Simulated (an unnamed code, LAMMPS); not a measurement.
# A frame of ionic liquid ethylpyridinium Br- with water from 450 K (195 atoms): where an added charge goes, part 2 of 3

Does an extra electron or hole in a frame of ionic liquid ethylpyridinium Br- with water from 450 K (195 atoms) stay spread out, or do the atoms trap it?

unnamed code; Kohn-Sham DFT, PBE+D4, PAW (set soft_2), plane waves.

The cell: 63 C, 9 N, 106 H, 8 O and 9 Br. The network of contacts between molecules at the start is that of the classical potential that made the cell. The Brillouin zone is sampled at Γ only, in a cell whose shortest periodic width is 13 Å. The liquid is relaxed first.

So far. Step 2 (Single point at the start): The r.m.s. force at the start is 1.1 eV/Å. Step 3 (Relaxation): The relaxation converged after 69 steps, 12.9 eV below its start, with a largest force component of 0.054 eV/Å.

## 4. Single point at the relaxed geometry

One more single point at the end of the walk gives the fuller output and checks the residual forces.

input.yaml

```yaml
crystal:
  lattice:
    - [12.89026, 0.0, 0.0]
    - [0.0, 12.89026, 0.0]
    - [0.0, 0.0, 12.89026]
  atoms:
    - { symbol: C, position: [0.9619, 0.7192, 0.17884] }
    - { symbol: C, position: [0.87758, 0.72755, 0.26076] }
    - { symbol: "N", position: [0.7716, 0.72005, 0.21638] }
    - { symbol: C, position: [0.70682, 0.80218, 0.22072] }
    - { symbol: C, position: [0.6071, 0.7948, 0.18101] }
    - { symbol: C, position: [0.57435, 0.7022, 0.13677] }
    [... 183 atom lines left out ...]
    - { symbol: Br, position: [0.91143, 0.41543, 0.11169] }
    - { symbol: Br, position: [0.08519, 0.64231, 0.43743] }
    - { symbol: Br, position: [0.1987, 0.20025, 0.73903] }
    - { symbol: Br, position: [0.84446, 0.97221, 0.08291] }
    - { symbol: Br, position: [0.61715, 0.30812, 0.73405] }
    - { symbol: Br, position: [0.45674, 0.45201, 0.23019] }
kpoints:
  mp_grid: { grid: [1, 1, 1] }
hamiltonian:
  xc: pbe
  dispersion: d4
scf:
  occupations: { method: gaussian, width: 0.05 }
output:
  forces: true
  stress: true
  populations: true
  dos:
    method: { smearing: { sigma: 0.15 } }
    de: 0.1
    projected: { site_lists: { Br: [Br], C: [C], H: [H], "N": ["N"], O: [O] } }
  eigenvalues: true
  write_density: true
  write_potential: true
  volumetric_format: npy
  elf: true
```

Started as:

```
$ dft run input.yaml --threads 4 --pin off --max-ram 8192MiB --backend cpu --events-out ev --progress --plain --runs-dir out
```

Numbers of over 12 decimals in the logs are rounded to 6 here.

The log of the run:

```text
[...]
Crystal: 195 atoms, lattice volume = 2141.830 Å³
Basis set: ecut = 420 eV, 41851 PW (Γ), exchange–correlation on 180×180×180 points (8 copies of the dense FFT grid, shifted against one another)
Bands: 452, of which v1, the nominal top of the filled ones, is band 257 counted from 1 (256 counted from 0)
Symmetry: 1 space group operations
[...]
k-points: 1
[...]
SCF iter   1: F=—  HF=-50570.732282 eV  |F-HF|=—  |Δ(HF+E_count)|=         —  Δρ=4.63e-3  dr2=1.13e0  ethr=1.77e-3  ⟨swp⟩=6.0  Hψ=2150  notcnv=0  defer=94
[...]
SCF iter  10: F=-50570.375873 eV  HF=-50570.375873 eV  |F-HF|=8.38e-9  |Δ(HF+E_count)|=   6.22e-8  Δρ=7.76e-7  dr2=1.37e-8  ethr=1.95e-11  ⟨swp⟩=24.0  Hψ=4151  notcnv=0
SCF 1 converged in 10 iterations: F = -50570.375873 eV  dr2 = 1.37e-8
[...]
WARN: The input density's exchange-correlation potential varies sharply where the density is thin. Do not read a vacuum level from v_tot or v_xc, or from such a field of the output density. On a cell that repeats whose density bears no net charge and no dipole along the vacuum's axis use v_es (v_loc + v_h of the components); [...]
SCF converged after 10 iterations
Free energy (F): -50570.375873 eV
[...]
Internal energy: -50570.375873 eV  (E = F + TS)
E sigma→0 (E₀):  -50570.375873 eV
Fermi energy:    1.251218 eV
[...]
--- Forces (eV/Å), atoms counted from 1 ---
  atom   1  C     -0.00114838    -0.00109778    -0.00215356
  atom   2  C     -0.00143262    -0.00269282    -0.00280982
  atom   3  N     -0.00328348     0.00379364    -0.00029534
  atom   4  C      0.00088774     0.00322092     0.00144623
  atom   5  C      0.00399238    -0.00096198     0.00095452
  atom   6  C     -0.00310099    -0.00247379    -0.00201007
  atom   7  C      0.00183179     0.00323228     0.00197051
  atom   8  C      0.00639376    -0.00544315     0.00035904
  atom   9  H     -0.00052299     0.00014111     0.00086018
  atom  10  H     -0.00090953     0.00072312     0.00084536
  atom  11  H      0.00163105     0.00061920     0.00163461
  atom  12  H     -0.00031622    -0.00083940     0.00067720
  atom  13  H      0.00017316     0.00223868     0.00075779
  atom  14  H     -0.00120616    -0.00253359    -0.00141458
[...]
atom 194  Br    -0.00103779    -0.00010705     0.00051960
  atom 195  Br    -0.00085560     0.00020342    -0.00109590
  max |Σ_I F_I| component: 5.27e-5 eV/Å
--- Stress (GPa, compression-positive) ---
       -0.218982       0.031209      -0.057738
        0.031210      -0.107514      -0.109110
       -0.057739      -0.109111      -0.045887
  P = ⅓ Tr σ = -0.1241 GPa (-1.241 kbar)
--- Band table (eV) ---
[...]
--- Löwdin populations: 195 sites ---
  site symbol       q [e]
     0      C      4.4586
     1      C      4.1572
     2      N      4.8987
[...]
194     Br      7.6524
  spilling = 0.012575 (of n_electrons = 514.000000)
```

It took 47 s on 4 threads of Arm Neoverse V2, shared host; peak memory 2.9 GiB.

The program notes that the exchange-correlation potential is rough where the density is thin.

Numbers from this run:

| Quantity | Value |
| --- | --- |
| free energy | -50570.3759 eV |
| free energy per atom | -259.3353 eV/atom |
| SCF cycles | 10 |
| pressure | -0.1241 GPa |
| r.m.s. force component | 0.00526 eV/Å |
| longest force | 0.07076 eV/Å |
| Fermi energy | 1.251 eV |
| gap (highest filled to lowest empty level) | 2.088 eV |
| spilling of the projection | 0.01257 |

Löwdin charges by element and coordination (they lack the spilled electrons, 0.033 e an atom on average):

| element | coordination | atoms | mean charge (e) | spread | least | most |
| --- | --- | --- | --- | --- | --- | --- |
| Br | all | 9 | -0.666 | 0.0326 | -0.696 | -0.596 |
| C | all | 63 | -0.120 | 0.152 | -0.466 | 0.0482 |
| C | 3 | 45 | -0.0448 | 0.0591 | -0.114 | 0.0482 |
| C | 4 | 18 | -0.309 | 0.149 | -0.466 | -0.151 |
| H | all | 106 | 0.236 | 0.0571 | 0.179 | 0.391 |
| N | all | 9 | 0.101 | 0.0083 | 0.09 | 0.118 |
| O | all | 8 | -0.733 | 0.0154 | -0.753 | -0.714 |

Density of states as counts of states in windows of 1 eV (from the Fermi level), total and the larger projections:

```
from (eV)  to (eV)  total   C p   H s  Br p   O p  N p   C s
      -14      -13   17.3   0.6   0.7   0.0   0.0  0.2   0.4
      -13      -12   36.7  12.4   4.8   0.0   0.0  5.1  11.6
      -12      -11   18.0   6.4   4.0   0.0   0.0  1.6   5.3
      -11      -10    0.0   0.0   0.0   0.0   0.0  0.0   0.0
      -10       -9   20.3  11.5   4.8   0.0   0.0  1.1   2.2
       -9       -8   42.6  19.8   8.1   0.1   6.0  4.4   3.0
       -8       -7   59.3  30.6  12.9   0.2   4.9  7.5   1.9
       -7       -6   20.3  13.9   5.0   0.0   0.1  0.8   0.1
       -6       -5   62.0  40.3  14.5   0.3   3.5  1.7   0.5
       -5       -4   43.0  19.7  12.4   0.5   7.3  1.4   0.1
       -4       -3   36.2  28.2   1.4   0.4   2.2  3.5   0.1
       -3       -2   16.3   1.0   0.1   0.3  14.7  0.0   0.1
       -2       -1   52.3   1.6   0.6  47.8   1.4  0.2   0.3
       -1        0    1.7   0.1   0.0   1.6   0.0  0.0   0.0
        0        1    1.8   1.3   0.0   0.0   0.0  0.4   0.0
        1        2   23.6  18.6   0.3   0.3   0.0  3.6   0.1
        2        3   10.6   9.9   0.1   0.1   0.0  0.0   0.0
        3        4    3.2   0.3   1.6   0.0   0.0  0.0   0.4
        4        5   28.1   4.1  10.0   0.3   0.2  0.2   3.0
```

Between -23 and -14 eV lie 88 more states.

The levels nearest the highest filled one (over half full), pooled over k-points and spins:

```csv
level less the highest filled one (eV),occupation
-0.126,2
-0.109,2
-0.0924,2
-0.0507,2
-0.0282,2
0,2
2.09,0
2.11,0
2.18,0
2.25,0
2.31,0
2.34,0
```

Electrostatic potential energy in the ab plane at fractional z = 0.216, with atoms of N and C and H and O and Br within 0.2 Å of it. With pseudopotentials it is smooth inside the atoms' cores, unlike the true potential.

Values in eV, 13 rows by 16 columns, each cell a mean:
```
  5   5   4   5   5   5   5   5   5   5   6   5   6   6   6   5
  5   5   5   4   1  -1   4   5   0  -2   1  -5   2   5   6   5
  4   5   5   3 -14  -8   4   5   2 -20 -22 -36 -10   1   2   2
-19   0   5   3 -13 -11   4   5   3  -1  -1 -15 -36 -15 -14 -23
  4   5   4  -6 -27  -2   5   6   5   4   2 -10 -16   0   2   1
  6   5   3  -4  -7   3   6   5   6   5   4   0  -1   3   5   6
  5   1   0  -5   0   5 -11 -28  -7   6   6   5   5   5   6   6
  6   5   4  -6  -3   5 -12 -30  -7   6   6   6   6   6   5   6
  6   6   6   5   6   6   5   5   6   6   6   5   4   5   5   6
  6   6   6   6   6   6   6   6   6   6   5   4   3   5   4   2
  1   6   6   6   6   5   5   6   6   5   5   5   5   6  -4 -33
  6   6   6   6   2 -16  -1   5   5   5   6   6   6   6   3  -2
  6   6   5   6   0 -26  -7   4   5   6   6   6   6   6   6   6
```
Columns run along a (12.9 Å; values clipped at the 3rd and 97th percentile), rows up along b (12.9 Å). Atoms in or near the plane, at fractional coordinates: N at (0.77, 0.72), C at (0.71, 0.80), H at (0.04, 0.72), H at (0.24, 0.45), O at (0.34, 0.06), Br at (0.46, 0.45).

Valence density in the ab plane at fractional z = 0.216, with atoms of N and C and H and O and Br within 0.2 Å of it. It is the smooth field of the valence electrons, not physical close to the nuclei.

Values in e/Å³, 13 rows by 16 columns, each cell a mean:
```
0.0 0.0 0.0 0.0 0.1 0.1 0.1 0.0 0.0 0.0 0.0 0.0 0.0 0.0 0.0 0.0
0.0 0.0 0.0 0.0 0.3 0.4 0.0 0.0 0.2 0.4 0.3 0.6 0.3 0.0 0.0 0.0
0.1 0.0 0.0 0.1 1.0 0.8 0.1 0.0 0.2 1.0 1.5 1.8 0.9 0.2 0.3 0.2
1.2 0.2 0.0 0.2 1.0 0.9 0.1 0.0 0.1 0.4 0.3 1.2 3.2 1.2 1.2 1.2
0.2 0.0 0.1 0.7 1.3 0.4 0.0 0.0 0.1 0.1 0.2 0.7 1.1 0.3 0.2 0.3
0.0 0.0 0.1 0.6 0.7 0.1 0.1 0.1 0.1 0.1 0.1 0.3 0.4 0.1 0.0 0.0
0.0 0.2 0.4 0.6 0.2 0.1 0.7 0.9 0.6 0.1 0.0 0.0 0.0 0.0 0.1 0.0
0.0 0.0 0.1 0.5 0.3 0.1 0.7 0.9 0.6 0.1 0.0 0.0 0.0 0.1 0.2 0.1
0.0 0.0 0.0 0.0 0.0 0.0 0.1 0.2 0.1 0.0 0.0 0.0 0.0 0.0 0.1 0.1
0.1 0.0 0.0 0.0 0.0 0.0 0.0 0.0 0.0 0.0 0.0 0.0 0.1 0.0 0.2 0.3
0.7 0.0 0.0 0.0 0.0 0.1 0.0 0.0 0.0 0.0 0.0 0.0 0.0 0.0 0.9 4.4
0.1 0.0 0.0 0.0 0.4 2.1 0.5 0.1 0.1 0.1 0.0 0.0 0.0 0.0 0.2 0.7
0.0 0.0 0.0 0.0 0.8 3.9 1.0 0.1 0.1 0.1 0.0 0.0 0.0 0.0 0.0 0.0
```
Columns run along a (12.9 Å), rows up along b (12.9 Å). Atoms in or near the plane, at fractional coordinates: N at (0.77, 0.72), C at (0.71, 0.80), H at (0.04, 0.72), H at (0.24, 0.45), O at (0.34, 0.06), Br at (0.46, 0.45).

Between filled and empty levels lie 2.09 eV (at Γ alone); a semilocal functional tends to put such gaps too low. In a disordered cell it changes from sample to sample and from frame to frame. Mean Löwdin charges: Br -0.67, C -0.12, H +0.24, N +0.10, O -0.73 e (they miss 1.3 % of the electrons, so they add up to more than the cell's charge). The largest share in the top eV of filled states is Br p (91 % of the projected weight), and in the lowest eV of empty states C p (81 % of the projected weight).

## 5. An extra electron, atoms held

The electron count changes by one with the atoms held: a vertical process, on a uniform background, with spin and a narrow Fermi–Dirac smearing. Its energy against the neutral cell hangs on the program's zero of potential.

input.yaml

```yaml
crystal:
  lattice:
    - [12.89026, 0.0, 0.0]
    - [0.0, 12.89026, 0.0]
    - [0.0, 0.0, 12.89026]
  atoms:
    [... the 195 atom lines of step 4 ...]
total_charge: -1
kpoints:
  mp_grid: { grid: [1, 1, 1] }
hamiltonian:
  xc: pbe
  dispersion: d4
scf:
  occupations: { method: fermi_dirac, width: 0.01 }
  lower_state_search: "off"
output:
  forces: true
  stress: true
  populations: true
  dos:
    method: { smearing: { sigma: 0.08 } }
    de: 0.1
    projected: { site_lists: { Br: [Br], C: [C], H: [H], "N": ["N"], O: [O] } }
  eigenvalues: true
  write_density: true
  write_potential: true
  volumetric_format: npy
magnetization:
  spin_polarized: true
  initial_magnetization: 1
```

The log of the run:

```text
[...]
Crystal: 195 atoms, lattice volume = 2141.830 Å³
Basis set: ecut = 420 eV, 41851 PW (Γ), exchange–correlation on 180×180×180 points (8 copies of the dense FFT grid, shifted against one another)
Bands: 453, of which v1, the nominal top of the filled ones, is band 258 counted from 1 (257 counted from 0)
Symmetry: 1 space group operations
[...]
k-points: 1
[... 11 lines on functional and potentials left out ...]
Starting moments: Σ|m| = 1 μB on 195 of 195 sites
[...]
SCF iter   1: F=—  HF=-50676.369257 eV  |F-HF|=—  |Δ(HF+E_count)|=         —  Δρ=6.27e-2 (↑6.24e-2 ↓6.27e-2)  dr2=8.08e2  dr2_m=4.02e-2  M=1.000 μB ∫|m|=1.024 μB  β_m=1.00  ethr=3.10e-3  ⟨swp⟩=6.0  Hψ=4222  notcnv=0  defer=132
[...]
spin=Collinear: Kerker preconditioning applied to the charge; magnetization (m = ρ↑ − ρ↓) channel mixes plain (no charge-response kernel on spin).
SCF iter   2: F=—  HF=-50620.233067 eV  |F-HF|=—  |Δ(HF+E_count)|=         —  Δρ=3.94e-2 (↑3.93e-2 ↓3.94e-2)  dr2=1.50e2  dr2_m=3.49e-2  M=0.307 μB ∫|m|=0.454 μB  β_m=0.30  ethr=3.10e-3  ⟨swp⟩=3.0  Hψ=1581  notcnv=0  defer=357
[...]
SCF iter  14: F=—  HF=-50568.098472 eV  |F-HF|=—  |Δ(HF+E_count)|=   1.71e-2  Δρ=1.13e-3 (↑1.13e-3 ↓7.64e-4)  dr2=2.41e-1  dr2_m=5.58e-3  M=0.987 μB ∫|m|=1.136 μB  β_m=0.30  ethr=8.93e-5  ⟨swp⟩=4.0  Hψ=820  notcnv=0  defer=360
[...]
spin-set hold released at iteration 14 (site moments contracting): the magnetisation degrees of freedom join the quasi-Newton model from the next iteration; the mixer history was flushed
SCF iter  15: F=—  HF=-50568.093036 eV  |F-HF|=—  |Δ(HF+E_count)|=   5.44e-3  Δρ=7.04e-4 (↑7.04e-4 ↓5.82e-4)  dr2=1.75e-1  dr2_m=2.65e-3  M=0.991 μB ∫|m|=1.140 μB  β_m=0.54  ethr=4.68e-5  ⟨swp⟩=1.5  Hψ=547  notcnv=0  defer=360
SCF iter  16: F=—  HF=-50568.086503 eV  |F-HF|=—  |Δ(HF+E_count)|=   6.53e-3  Δρ=7.71e-4 (↑7.71e-4 ↓3.55e-4)  dr2=1.61e-1  dr2_m=2.68e-3  M=0.998 μB ∫|m|=1.164 μB  β_m=0.59  ethr=3.40e-5  ⟨swp⟩=5.0  Hψ=635  notcnv=0  defer=360
[...]
SCF iter  40: F=-50568.047159 eV  HF=-50568.047159 eV  |F-HF|=5.29e-8  |Δ(HF+E_count)|=  1.96e-10  Δρ=9.82e-7 (↑9.82e-7 ↓2.61e-7)  dr2=7.19e-8  dr2_m=3.93e-9  M=0.999 μB ∫|m|=1.185 μB  β_m=0.54  ethr=1.81e-11  ⟨swp⟩=5.5  Hψ=4009  notcnv=0
SCF iter  41: F=-50568.047159 eV  HF=-50568.047159 eV  |F-HF|=1.76e-8  |Δ(HF+E_count)|=   5.63e-9  Δρ=3.06e-7 (↑3.06e-7 ↓1.68e-7)  dr2=2.44e-8  dr2_m=3.77e-10  M=0.999 μB ∫|m|=1.185 μB  ethr=1.40e-11  ⟨swp⟩=6.0  Hψ=3895  notcnv=0
SCF 1 converged in 41 iterations: F = -50568.047159 eV  dr2 = 2.44e-8
[...]
SCF converged after 41 iterations
Magnetization: 0.9994 μB (257.9997 up, 257.0003 down)
Absolute magnetization: 1.1851 μB (∫|ρ↑−ρ↓|, with the PAW one-centre terms)
[...]
Per-site moments (μB) at R_I (Å): [(0.000465588, 0.452435), (-0.000382495, 0.451619), (0.017443, 0.556677), (0.00292566, 0.448032), (0.000994974, 0.448499), [...]
Free energy (F): -50568.047159 eV
[...]
Internal energy: -50568.029482 eV  (E = F + TS)
E sigma→0 (E₀):  -50568.038320 eV
Entropy (-TS):   -0.017677 eV (-0.091 meV/atom)
Fermi energy:    2.477156 eV
[...]
Σ components = -50568.047159   (vs F -50568.047159, Δ=0.00e0)
--- Forces (eV/Å), atoms counted from 1 ---
  atom   1  C      0.02475806     0.00422278     0.01650613
  atom   2  C     -0.09863697    -0.02703174    -0.05192466
  atom   3  N      0.24250306     0.08751050     0.15902178
  atom   4  C     -0.25538556     0.10710059    -0.03713197
[...]
atom 195  Br    -0.01779194    -0.05574802    -0.01654749
  max |Σ_I F_I| component: 6.89e-5 eV/Å
--- Stress (GPa, compression-positive) ---
       -0.198756       0.040617      -0.076324
        0.040618      -0.011004      -0.130016
       -0.076324      -0.130017      -0.040002
  P = ⅓ Tr σ = -0.0833 GPa (-0.833 kbar)
--- Band table (eV) ---
[...]
--- Löwdin populations: 195 sites ---
  site symbol       q [e]    m [muB]
     0      C      4.4608     0.0019
     1      C      4.1585    -0.0015
     2      N      4.9126     0.0307
[...]
194     Br      7.6584     0.0006
  spilling = 0.012493 (of n_electrons = 515.000000)
```

Elapsed: 2.9 min, on 4 threads; peak memory 5 GiB.

An extra electron, atoms held: the energy stands 2.33 eV above that of the reference, with a moment of 1.00 μB.

The levels nearest the highest filled one (over half full), pooled over k-points and spins:

```
level less the highest filled one (eV)  occupation
                                 -2.33           1
                                 -2.28           1
                                 -2.27           1
                                     0       0.558
                                0.0101       0.316
                                 0.024       0.103
                                0.0433       0.016
                                0.0531       0.006
```

Spin density in the ab plane at fractional z = 0.216, with atoms of N and C and H and O and Br within 0.2 Å of it.

Ten even steps from '0' (-0.07 × 1e-2 e/Å³) to '9' (1.70 × 1e-2 e/Å³), each cell a mean:
```
000000000000000000000000000000000000
000000000000000000000000000000000000
000000001100000000000000000000000000
000000012320000000000000012100000000
000000012540110000001331032000000000
000000000100000000000011100143100000
000000000000000000111000002694100110
000000000001100000122100001210000000
000000000012110000011000135200000000
000000110001100000000000257410000000
000000000000000000000000112100000000
000000000000000000000000000000000000
000000000000000000000000000000000000
000000000000000000000000000000000000
000000000000000000000000000000000000
000000000000000000000000000000000000
000000000000000000000000000000000000
000000000000000000000000000000000000
000000000000000000000000000000000000
000000000000000000000000000000000000
000000000000000000000000000000000000
000000000000000000000000000000000000
000000000000000000000000000000000000
000000000000000000000000000000000000
```
Columns run along a (12.9 Å), rows up along b (12.9 Å). Atoms in or near the plane, at fractional coordinates: N at (0.77, 0.72), C at (0.71, 0.80), H at (0.04, 0.72), H at (0.24, 0.45), O at (0.34, 0.06), Br at (0.46, 0.45).

[end of part 2 of 3]

[Logs are printed without paths, hosts, clocks, repeated set-up lines and the standing remarks that a program may print on its own settings, such as how far it seeks lower states.]

[Hosts, paths, dates, database ids (printed as entryN), source tags and the programs' standing remarks are cut or masked in the printed files.]
